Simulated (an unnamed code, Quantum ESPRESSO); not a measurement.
# SiCl3 (Pm-3m): zone-centre phonons, part 2 of 3

Which modes does SiCl3 (Pm-3m) have at the zone centre?

Quantum ESPRESSO 7.5; DFT PBE, scalar-relativistic, plane waves, SSSP efficiency pseudopotentials.

So far. Step 2 (A probe with smearing): No gap opens on this mesh, so smearing is kept; the start stands at -1.3 GPa. Step 4 (Self-consistent run for the response): The cell stands at 0.001 GPa, close enough for phonons. The relaxed cell has a = 4.735 Å (conventional setting).

The structure was built from a prototype and need not be the compound's stable phase.

## (5) Zone-centre response

At q = 0 one unit cell holds all displacements; symmetry groups them into irreducible representations that are solved one by one. With smeared occupations no response to a homogeneous field can be asked.

File ph.in:

```
phonons
 &inputph
    prefix='x',
    outdir='./tmp',
    fildyn='g.dyn',
    tr2_ph=1.0d-18,
    alpha_mix(1)=0.4,
    nmix_ph=8,
 /
0.000000000000 0.000000000000 0.000000000000
```

Launch:

```sh
> OMP_NUM_THREADS=1 mpirun -n 4 ph.x -nk 4 -in ph.in > ph.out
```

The program printed:

```text
[banners, grids, parts of the stress and lines that vanish by symmetry left out]
[banner, memory and clock lines left out]
Program PHONON v.7.5

     ./tmp/x.save/

     IMPORTANT: XC functional enforced from input :
     Exchange-correlation= PBE
                           (   1   4   3   4   0   0   0)
     Any further DFT definition will be discarded
     Please, verify this is what you really want

     G-vector sticks info

     negative rho (up, down):  4.476E-02 0.000E+00
     Reading collected, re-writing distributed wavefunctions in ./tmp/

     Number and degeneracy of irreps per q-point
       N         xq(1)         xq(2)         xq(3)   N irreps
       1   0.000000000   0.000000000   0.000000000       4
        3   3   3   3

     Calculation of q =    0.0000000   0.0000000   0.0000000

     phonons

     bravais-lattice index     =            0
     lattice parameter (alat)  =       8.9472  a.u.
     unit-cell volume          =     716.2472 (a.u.)^3
     number of atoms/cell      =            4
     number of atomic types    =            2
     kinetic-energy cut-off    =      45.0000  Ry
     charge density cut-off    =     360.0000  Ry
     convergence threshold     =      1.0E-18
     beta                      =       0.4000
     number of iterations used =            8
     Exchange-correlation= PBE
                           (   1   4   3   4   0   0   0)

     celldm(1)=    8.94721  celldm(2)=    0.00000  celldm(3)=    0.00000
     celldm(4)=    0.00000  celldm(5)=    0.00000  celldm(6)=    0.00000

     crystal axes: (cart. coord. in units of alat)
               a(1) = (  1.0000  0.0000  0.0000 )
               a(2) = (  0.0000  1.0000  0.0000 )
               a(3) = (  0.0000  0.0000  1.0000 )

     reciprocal axes: (cart. coord. in units 2 pi/alat)
               b(1) = (  1.0000  0.0000  0.0000 )
               b(2) = (  0.0000  1.0000  0.0000 )
               b(3) = (  0.0000  0.0000  1.0000 )

     Atoms inside the unit cell:

     Cartesian axes

     site n.  atom      mass           positions (alat units)
        1  Si     28.0850   tau(    1) = (    0.00000    0.00000    0.00000  )
        2  Cl     35.4500   tau(    2) = (    0.50000    0.00000    0.00000  )
        3  Cl     35.4500   tau(    3) = (    0.00000    0.00000    0.50000  )
        4  Cl     35.4500   tau(    4) = (    0.00000    0.50000    0.00000  )

     Computing dynamical matrix for
                    q = (   0.0000000   0.0000000   0.0000000 )

     49 Sym.Ops. (with q -> -q+G )

     G cutoff =  729.9919  (  82519 G-vectors)     FFT grid: ( 60, 60, 60)
     G cutoff =  364.9960  (  29039 G-vectors)  smooth grid: ( 40, 40, 40)

     number of k points=    35  Marzari-Vanderbilt smearing, width (Ry)=  0.0200
                       cart. coord. in units 2pi/alat
        k(    1) = (   0.0000000   0.0000000   0.0000000), wk =   0.0039062
        k(    2) = (   0.0000000   0.0000000   0.1250000), wk =   0.0234375
        k(    3) = (   0.0000000   0.0000000   0.2500000), wk =   0.0234375
        [... further k-points left out ...]

     PseudoPot. # 1 for Si read from file:
     ./pseudo/Si.upf
     Pseudo is Ultrasoft + core correction, Zval =  4.0
     Using radial grid of 1141 points,  6 beta functions with:
                l(1) =   0
                l(2) =   0
                l(3) =   1
                l(4) =   1
                l(5) =   2
                l(6) =   2
     Q(r) pseudized with 0 coefficients

     PseudoPot. # 2 for Cl read from file:
     ./pseudo/Cl.upf
     Pseudo is Ultrasoft + core correction, Zval =  7.0
     Using radial grid of  909 points,  6 beta functions with:
                l(1) =   0
                l(2) =   0
                l(3) =   1
                l(4) =   1
                l(5) =   2
                l(6) =   2
     Q(r) pseudized with  8 coefficients,  rinner =    1.300   1.300   1.300
                                                       1.300   1.300

     Mode symmetry, O_h (m-3m)  point group:

     Atomic displacements:
     There are    4 irreducible representations

     Representation     1      3 modes -  To be done

     Representation     2      3 modes -  To be done

     Representation     3      3 modes -  To be done

     Representation     4      3 modes -  To be done

     Alpha used in Ewald sum =   2.8000

     negative rho (up, down):  4.476E-02 0.000E+00

     Representation #   1 modes #   1   2   3

     Self-consistent Calculation
      iter #   1   av.it.:   6.2
      thresh= 1.000E-02 alpha_mix =  0.400 |ddv_scf|^2 =  1.032E-07
      iter #   2   av.it.:  12.3
      thresh= 3.213E-05 alpha_mix =  0.400 |ddv_scf|^2 =  2.361E-09
      iter #   3   av.it.:  12.8
      thresh= 4.859E-06 alpha_mix =  0.400 |ddv_scf|^2 =  3.625E-10
      iter #   4   av.it.:  13.0
      thresh= 1.904E-06 alpha_mix =  0.400 |ddv_scf|^2 =  4.074E-11
      iter #   5   av.it.:  13.6
      thresh= 6.382E-07 alpha_mix =  0.400 |ddv_scf|^2 =  4.532E-13
      iter #   6   av.it.:  13.2
      thresh= 6.732E-08 alpha_mix =  0.400 |ddv_scf|^2 =  4.142E-15
      iter #   7   av.it.:  13.1
      thresh= 6.436E-09 alpha_mix =  0.400 |ddv_scf|^2 =  5.394E-16
      iter #   8   av.it.:  13.1
      thresh= 2.322E-09 alpha_mix =  0.400 |ddv_scf|^2 =  1.826E-17
      iter #   9   av.it.:  12.9
      thresh= 4.273E-10 alpha_mix =  0.400 |ddv_scf|^2 =  6.729E-20

     End of self-consistent calculation

     Convergence has been achieved

     Representation #   2 modes #   4   5   6

     Self-consistent Calculation
      iter #   1   av.it.:   6.6
      thresh= 1.000E-02 alpha_mix =  0.400 |ddv_scf|^2 =  2.024E-07
      iter #   2   av.it.:  12.8
      thresh= 4.499E-05 alpha_mix =  0.400 |ddv_scf|^2 =  1.158E-09
      iter #   3   av.it.:  12.8
      thresh= 3.403E-06 alpha_mix =  0.400 |ddv_scf|^2 =  2.485E-10
      iter #   4   av.it.:  13.3
      thresh= 1.576E-06 alpha_mix =  0.400 |ddv_scf|^2 =  1.970E-11
      iter #   5   av.it.:  13.6
      thresh= 4.439E-07 alpha_mix =  0.400 |ddv_scf|^2 =  1.214E-13
[...]
End of self-consistent calculation

     Convergence has been achieved

     Representation #   3 modes #   7   8   9

     Self-consistent Calculation
[...]
End of self-consistent calculation

     Convergence has been achieved

     Representation #   4 modes #  10  11  12

     Self-consistent Calculation
[...]
iter #   2   av.it.:  12.5
      thresh= 2.003E-05 alpha_mix =  0.400 |ddv_scf|^2 =  2.905E-09
      iter #   3   av.it.:  12.8
      thresh= 5.389E-06 alpha_mix =  0.400 |ddv_scf|^2 =  1.720E-10
      iter #   4   av.it.:  13.4
      thresh= 1.312E-06 alpha_mix =  0.400 |ddv_scf|^2 =  6.049E-13
      iter #   5   av.it.:  12.4
      thresh= 7.777E-08 alpha_mix =  0.400 |ddv_scf|^2 =  9.524E-14
      iter #   6   av.it.:  13.3
      thresh= 3.086E-08 alpha_mix =  0.400 |ddv_scf|^2 =  3.890E-16
      iter #   7   av.it.:  12.8
      thresh= 1.972E-09 alpha_mix =  0.400 |ddv_scf|^2 =  3.504E-18
      iter #   8   av.it.:  12.8
      thresh= 1.872E-10 alpha_mix =  0.400 |ddv_scf|^2 =  3.740E-19

     End of self-consistent calculation

     Convergence has been achieved

     Number of q in the star =    1
     List of q in the star:
          1   0.000000000   0.000000000   0.000000000

     Diagonalizing the dynamical matrix

     q = (    0.000000000   0.000000000   0.000000000 )

 **************************************************************************
     freq (    1) =      -7.725316 [THz] =    -257.688791 [cm-1]
     freq (    2) =      -7.725316 [THz] =    -257.688791 [cm-1]
     freq (    3) =      -7.725316 [THz] =    -257.688791 [cm-1]
     freq (    4) =      -0.158777 [THz] =      -5.296239 [cm-1]
     freq (    5) =      -0.158777 [THz] =      -5.296239 [cm-1]
     freq (    6) =      -0.158777 [THz] =      -5.296239 [cm-1]
     freq (    7) =       2.627398 [THz] =      87.640558 [cm-1]
     freq (    8) =       2.627398 [THz] =      87.640558 [cm-1]
     freq (    9) =       2.627398 [THz] =      87.640558 [cm-1]
     freq (   10) =       5.629116 [THz] =     187.767105 [cm-1]
     freq (   11) =       5.629116 [THz] =     187.767105 [cm-1]
     freq (   12) =       5.629116 [THz] =     187.767105 [cm-1]
 **************************************************************************

     Mode symmetry, O_h (m-3m)  point group:

     freq (   1-   3) =       -257.7  [cm-1]   --> T_1u G_15  G_4- I
     freq (   4-   6) =         -5.3  [cm-1]   --> T_1u G_15  G_4- I
     freq (   7-   9) =         87.6  [cm-1]   --> T_2u G_25  G_5-
     freq (  10-  12) =        187.8  [cm-1]   --> T_1u G_15  G_4- I
```

This step gave:

| Quantity | Value |
| --- | --- |
| largest acoustic frequency at the zone centre before the sum rule | -5.3 cm⁻¹ |
| highest optical zone-centre mode (no LO-TO term) | 187.8 cm⁻¹ |
| lowest optical zone-centre mode | -257.7 cm⁻¹ |

The acoustic modes at Γ come out as far as 5.3 cm⁻¹ from zero, where they should vanish, a small numerical error. The lowest optical mode is imaginary, 258i cm⁻¹, an instability at this level and on this k mesh.

## (6) Modes with the sum rule

A rigid shift of the crystal must cost nothing, but grids and finite bases break this; the acoustic sum rule is imposed before the matrix is diagonalised again.

File dynmat.in:

```
 &input
    fildyn='g.dyn',
    asr='simple',
    fileig='dynmat.eig',
 /
```

Launch:

```sh
> dynmat.x -in dynmat.in > dynmat.out
```

The program printed:

```text
[banner, memory and clock lines left out]
Program DYNMAT v.7.5

     Reading Dynamical Matrix from file g.dyn
     ...Force constants read
     ...epsilon and Z* not read (not found on file)
     A direction for q was not specified:TO-LO splitting will be absent

     Polarizability (A^3 units)
     multiply by 1.000000 for Clausius-Mossotti correction
         0.000000    0.000000    0.000000
         0.000000    0.000000    0.000000
         0.000000    0.000000    0.000000

     IR activities are in (D/A)^2/amu units

# mode   [cm-1]    [THz]      IR
    1   -257.46   -7.7184    0.0000
    2   -257.46   -7.7184    0.0000
    3   -257.46   -7.7184    0.0000
    4     -0.00   -0.0000    0.0000
    5     -0.00   -0.0000    0.0000
    6      0.00    0.0000    0.0000
    7     87.59    2.6260    0.0000
    8     87.59    2.6260    0.0000
    9     87.59    2.6260    0.0000
   10    187.77    5.6292    0.0000
   11    187.77    5.6292    0.0000
   12    187.77    5.6292    0.0000

[end of the log left out, with the tail of the file of modes that dynmat.x writes under the same name]
```

Numbers from this step:

| Item | Value |
| --- | --- |
| lowest optical zone-centre mode | -257.5 cm⁻¹ |

Unit eigenvectors of the mass-weighted matrix after the sum rule; no LO-TO term. Modes at Γ, with each element's share of the kinetic energy (negative means imaginary):

```csv
mode,frequency (cm⁻¹),Si %,Cl %
1,-257.5,76,24
2,-257.5,76,24
3,-257.5,76,24
4,0.0,21,79
5,0.0,21,79
6,0.0,21,79
7,87.6,0,100
8,87.6,0,100
9,87.6,0,100
10,187.8,4,96
11,187.8,4,96
12,187.8,4,96
```

Displacements in mode 2 (-257.5 cm⁻¹), the largest set to 1:
```
Si1  0.00  0.00  1.00
Cl2  0.00  0.00 -0.18
Cl3  0.00  0.00 -0.44
Cl4  0.00  0.00 -0.18
```

Displacements in mode 12 (187.8 cm⁻¹), the largest set to 1:
```
Si1  0.02 -0.01  0.28
Cl2  0.07  0.01 -0.61
Cl3 -0.04  0.01  1.00
Cl4 -0.04 -0.02 -0.61
```

The rule moves no optical mode by more than 0.3 cm⁻¹.

## (7) Sum rules set otherwise: a sum rule for molecules or wires on a crystal

This rule also removes rotations, which suits wires and not a crystal; it is tried to see the harm.

File dynmat.in:

```
 &input
    fildyn='g.dyn',
    asr='one-dim',
    fileig='dynmat.eig',
 /
```

Launch:

```sh
> dynmat.x -in dynmat.in > dynmat.out
```

The program printed:

```text
[banner, memory and clock lines left out]
Program DYNMAT v.7.5

     Reading Dynamical Matrix from file g.dyn
     ...Force constants read
     ...epsilon and Z* not read (not found on file)
asr rotation axis in 1D system=    3
     Acoustic Sum Rule: || Z*(ASR) - Z*(orig)|| =    0.000000E+00
     Acoustic Sum Rule: ||dyn(ASR) - dyn(orig)||=    8.207863E-02
     A direction for q was not specified:TO-LO splitting will be absent

     Polarizability (A^3 units)
     multiply by 1.000000 for Clausius-Mossotti correction
         0.000000    0.000000    0.000000
         0.000000    0.000000    0.000000
         0.000000    0.000000    0.000000

     IR activities are in (D/A)^2/amu units

# mode   [cm-1]    [THz]      IR
    1   -257.66   -7.7246    0.0000
    2   -257.66   -7.7246    0.0000
    3   -247.72   -7.4264    0.0000
    4     -0.00   -0.0000    0.0000
    5     -0.00   -0.0000    0.0000
    6      0.00    0.0000    0.0000
    7      0.00    0.0000    0.0000
    8     87.64    2.6274    0.0000
    9     87.64    2.6274    0.0000
   10    164.43    4.9295    0.0000
   11    187.77    5.6292    0.0000
   12    187.77    5.6292    0.0000

[end of the log left out, with the tail of the file of modes that dynmat.x writes under the same name]
```

The program raised no error, yet the settings are not those of a careful run.

The fault: a sum rule for molecules or wires on a crystal; 1 optical mode is projected out to zero frequency, as if it were a rotation.

For a crystal the rule has to be 'simple' or 'crystal'.

Zone-centre frequencies as printed; negative means imaginary. Modes:

```csv
mode,frequency (cm⁻¹)
1,-257.7
2,-257.7
3,-247.7
4,0
5,0
6,0
7,0
8,87.64
9,87.64
10,164.4
11,187.8
12,187.8
```

## (8) Sum rules set otherwise (asr crystal)

The rule can be imposed in more than one way; the choices should agree where the raw error is small.

File dynmat.in:

```
 &input
    fildyn='g.dyn',
    asr='crystal',
    fileig='dynmat.eig',
 /
```

Launch:

```sh
> dynmat.x -in dynmat.in > dynmat.out
```

The program printed:

```text
[banner, memory and clock lines left out]
Program DYNMAT v.7.5

     Reading Dynamical Matrix from file g.dyn
     ...Force constants read
     ...epsilon and Z* not read (not found on file)
     Acoustic Sum Rule: || Z*(ASR) - Z*(orig)|| =    0.000000E+00
     Acoustic Sum Rule: ||dyn(ASR) - dyn(orig)||=    3.951520E-04
     A direction for q was not specified:TO-LO splitting will be absent

     Polarizability (A^3 units)
     multiply by 1.000000 for Clausius-Mossotti correction
         0.000000    0.000000    0.000000
         0.000000    0.000000    0.000000
         0.000000    0.000000    0.000000

     IR activities are in (D/A)^2/amu units

# mode   [cm-1]    [THz]      IR
    1   -257.66   -7.7246    0.0000
    2   -257.66   -7.7246    0.0000
    3   -257.66   -7.7246    0.0000
    4     -0.00   -0.0000    0.0000
    5      0.00    0.0000    0.0000
    6      0.00    0.0000    0.0000
    7     87.64    2.6274    0.0000
    8     87.64    2.6274    0.0000
    9     87.64    2.6274    0.0000
   10    187.77    5.6292    0.0000
   11    187.77    5.6292    0.0000
   12    187.77    5.6292    0.0000

[end of the log left out, with the tail of the file of modes that dynmat.x writes under the same name]
```

Numbers from this step:

```
lowest optical zone-centre mode : -257.7 cm⁻¹
```

Zone-centre frequencies as printed; negative means imaginary. Modes:

```csv
mode,frequency (cm⁻¹)
1,-257.7
2,-257.7
3,-257.7
4,0
5,0
6,0
7,87.64
8,87.64
9,87.64
10,187.8
11,187.8
12,187.8
```

Against the first rule no mode moves by more than 0.3 cm⁻¹.

(Continued in part 3 of 3.)

[Host names and launcher messages were left out of these logs when they were recorded.]

[Logs are printed without paths, hosts, clocks, repeated set-up lines and the standing remarks that a program may print on its own settings, such as how far it seeks lower states.]

[Hosts, paths, dates, database ids (printed as entryN), source tags and the programs' standing remarks are cut or masked in the printed files.]
